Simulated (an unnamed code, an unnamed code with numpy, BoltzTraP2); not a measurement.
# Strain and the band edges of CdGeS2 (invented, CuAu-ordered zincblende type), part 2 of 2

Aim: how do the band edges of CdGeS2 (invented, CuAu-ordered zincblende type) move and split under small strains? The cell was relaxed beforehand at this level; its volume lies 22.0 % over that of the starting entry.

unnamed code; DFT PBEsol, scalar-relativistic, plane waves, PAW.

So far. Step 5 (Strained cell: uniform, -0.5 %): The pressure is 0.82 GPa.

**9. Strained cell: along z, -0.5 %**

The opposite sign, so that central differences cancel the even orders.

The cell differs from the one that the last finished run ended in (c 5.882 → 5.823 Å).

input.yaml

```yaml
crystal:
  lattice:
    - [4.2126765512, 0.0, 0.0]
    - [0.0, 4.2126765512, 0.0]
    - [0.0, 0.0, 5.8231979264]
  atoms:
    - { symbol: Cd, position: [0.0, 0.0, 0.0] }
    - { symbol: Ge, position: [0.5, 0.5, 0.5] }
    - { symbol: S, position: [0.0, 0.5, 0.2414390159] }
    - { symbol: S, position: [0.5, 0.0, 0.7585609841] }
kpoints:
  mp_grid: { grid: [8, 8, 6] }
hamiltonian:
  xc: pbesol
scf:
  occupations: { method: gaussian, width: 0.01 }
  n_extra_bands: 8
output:
  forces: true
  stress: true
  eigenvalues: true
  eigenstates:
    kpoints: [[0.0, 0.0, 0.5], [0.0, 0.0, 0.0], [0.5, 0.5, 0.0], [0.5, 0.5, 0.5]]
  write_potential: true
  volumetric_format: npy
relax:
  adjacent_minimum: "off"
  f_tol: 0.002
  max_steps: 30
```

On the command line:

```bash
dft run input.yaml --threads 2 --pin off --max-ram 5120MiB --backend cpu --events-out ev --progress --plain --runs-dir out
```

Numbers of over 12 decimals in the logs are rounded to 6 here.

The log of the run:

```text
[...]
Crystal: 4 atoms, lattice volume = 103.342 Å³
Basis set: ecut = 420 eV, 1983 PW (Γ), exchange–correlation on 60×60×80 points (8 copies of the dense FFT grid, shifted against one another)
Bands: 31, of which v1, the nominal top of the filled ones, is band 23 counted from 1 (22 counted from 0)
Symmetry: 8 space group operations
[...]
k-point 59: bands = [... 19 lower, 2.5275, 2.5275, 2.8797, 6.8939, 9.1172, 9.1172, 10.7247, 11.2656, ... 4 higher]
--- Relaxed structure (2 steps of the walk, 2 accepted, 0 SCFs on fresh bases) ---
  F+E_penalty+E_count = -14208.35031293 eV   max|allowed force component| = 2.477e-4 eV/Å
  atoms:
    - { symbol: Cd, position: [0, 0.0, 0.0] }
    - { symbol: Ge, position: [0.5, 0.5, 0.500000] }
    - { symbol: S, position: [0, 0.5, 0.241580] }
    - { symbol: S, position: [0.5, 0.0, 0.758420] }
[key lines of the parts left out:]
SCF converged after 4 iterations
Free energy (F): -14208.350313 eV
Fermi energy:    6.962427 eV
P = ⅓ Tr σ = 0.2566 GPa (2.566 kbar)
```

Run time: 12 s. Hardware: 2 threads of Intel Xeon Platinum 8488C (Sapphire Rapids), shared host; peak memory 0.53 GiB.

From the run's Fermi level; bands 1 to 23 are filled. Levels at the listed points:

| k1 | k2 | k3 | band 21 (eV) | band 22 (eV) | band 23 (eV) | band 24 (eV) | band 25 (eV) | band 26 (eV) |
| --- | --- | --- | --- | --- | --- | --- | --- | --- |
| 0 | 0 | 0.5 | -2.951 | -2.951 | -0.9555 | 0.0685 | 2.072 | 2.379 |
| 0 | 0 | 0 | -2.265 | -2.235 | -2.235 | 0.1237 | 0.9966 | 2.224 |
| 0.5 | 0.5 | 0 | -4.051 | -3.463 | -0.8419 | 0.4606 | 0.4606 | 2.282 |
| 0.5 | 0.5 | 0.5 | -4.435 | -4.083 | -0.0685 | 2.155 | 2.155 | 3.762 |

**10. Deformation potentials**

Levels of different cells share no zero. Differences between bands need none; single edges are taken against the potential at the nuclei and a deep semicore band.

This step: DFT PBEsol, scalar-relativistic, plane waves, PAW (unnamed code with numpy post-processing).

Numbers from this step:

```yaml
modulus_for_uniform_scaling_voigt: 52.5 GPa
conduction_volume_potential: -1.465 eV, from the deepest semicore band
valence_volume_potential: -4.763 eV, from the deepest semicore band
longitudinal_constants: 62.4, 62.4, 53.3 GPa, along x, y and z of the run's Cartesian frame, ions relaxed
effective_acoustic_potentials: 1.4, 6.49 eV, electrons and holes, as the scattering model takes them: the volume part, with a shear part where a uniaxial potential or b and d were obtained; below cubic symmetry the r.m.s. over the strain directions that were run, each counted once
bulk_modulus: 51.7 GPa
volume_deformation_potential_of_the_gap: 3.299 eV, dE_gap/dlnV
pressure_coefficient_of_the_gap: -98.7 meV/GPa
```

Central differences at +-0.005; hydro per unit volume strain; mean over a degenerate set; potential at the nuclei: smooth potential under a Gaussian of 0.2 Å, mean over atoms; neither reference gives absolute potentials. Deformation, by row:

| strain | band | point | kx (Å⁻¹) | ky (Å⁻¹) | kz (Å⁻¹) | dE/d(strain), from the electrostatic potential at the nuclei (eV) | the same from the deepest semicore band (eV) | lowest branch less the mean (eV) | highest branch less the mean (eV) |
| --- | --- | --- | --- | --- | --- | --- | --- | --- | --- |
| hydro | conduction | Z | 0 | 0 | -0.537 | -0.742 | -1.465 | - | - |
| hydro | conduction | Γ | 0 | 0 | 0 | 0.446 | -0.277 | - | - |
| hydro | conduction | M | -0.746 | -0.746 | 0 | 0.21 | -0.512 | 0 | 0 |
| hydro | valence | A | -0.746 | -0.746 | -0.537 | -4.041 | -4.763 | - | - |
| xx | conduction | Z | 0 | 0 | -0.537 | -1.143 | -1.644 | - | - |
| xx | conduction | Γ | 0 | 0 | 0 | -0.743 | -1.244 | - | - |
| xx | conduction | M | -0.746 | -0.746 | 0 | 0.927 | 0.426 | -1.583 | 1.583 |
| xx | valence | A | -0.746 | -0.746 | -0.537 | -2.276 | -2.777 | - | - |
| zz | conduction | Z | 0 | 0 | -0.537 | 0.062 | -1.106 | - | - |
| zz | conduction | Γ | 0 | 0 | 0 | 2.848 | 1.68 | - | - |
| zz | conduction | M | -0.746 | -0.746 | 0 | -1.218 | -2.386 | 0 | 0 |
| zz | valence | A | -0.746 | -0.746 | -0.537 | -7.582 | -8.75 | - | - |

One per cent more volume, by uniform scaling, moves the gap of 0.18 eV by +33 meV.

**11. Summary of results**

```
modulus for uniform scaling (Voigt)     : 52.5 GPa
conduction volume potential             : -1.465 eV, from the deepest semicore band
valence volume potential                : -4.763 eV, from the deepest semicore band
longitudinal constants                  : 62.4, 62.4, 53.3 GPa, along x, y and z of the run's Cartesian frame, ions relaxed
effective acoustic potentials           : 1.4, 6.49 eV, electrons and holes, as the scattering model takes them: the volume part, with a shear part where a uniaxial potential or b and d were obtained; below cubic symmetry the r.m.s. over the strain directions that were run, each counted once
bulk modulus                            : 51.7 GPa
volume deformation potential of the gap : 3.299 eV, dE_gap/dlnV
pressure coefficient of the gap         : -98.7 meV/GPa
```

**Reading.** The gap changes by 3.30 eV per unit of uniform volume strain, and by -99 meV per GPa of hydrostatic pressure. Uniform shrinking of the cell narrows the gap. Pressure strains the axes unevenly, so the pressure coefficient follows from the strain along each axis and is not the volume potential over the bulk modulus. Differences between bands need no reference. Shifts of a single edge depend on the reference, and neither one used here is absolute. Spin–orbit coupling is left out, which can shift and split bands of the heavier elements. The structure was built on a prototype and is not known to exist; its stability against other structures was not tested. Below cubic symmetry pressure strains the axes unequally, so the pressure coefficient is built from the potentials along the axes and differs from −a/B.

[Launcher and loader lines and one remark on files are left out of these logs.]

[Logs are printed without paths, hosts, clocks, repeated set-up lines and the standing remarks that a program may print on its own settings, such as how far it seeks lower states.]

[Hosts, paths, dates, database ids (printed as entryN), source tags and the programs' standing remarks are cut or masked in the printed files.]
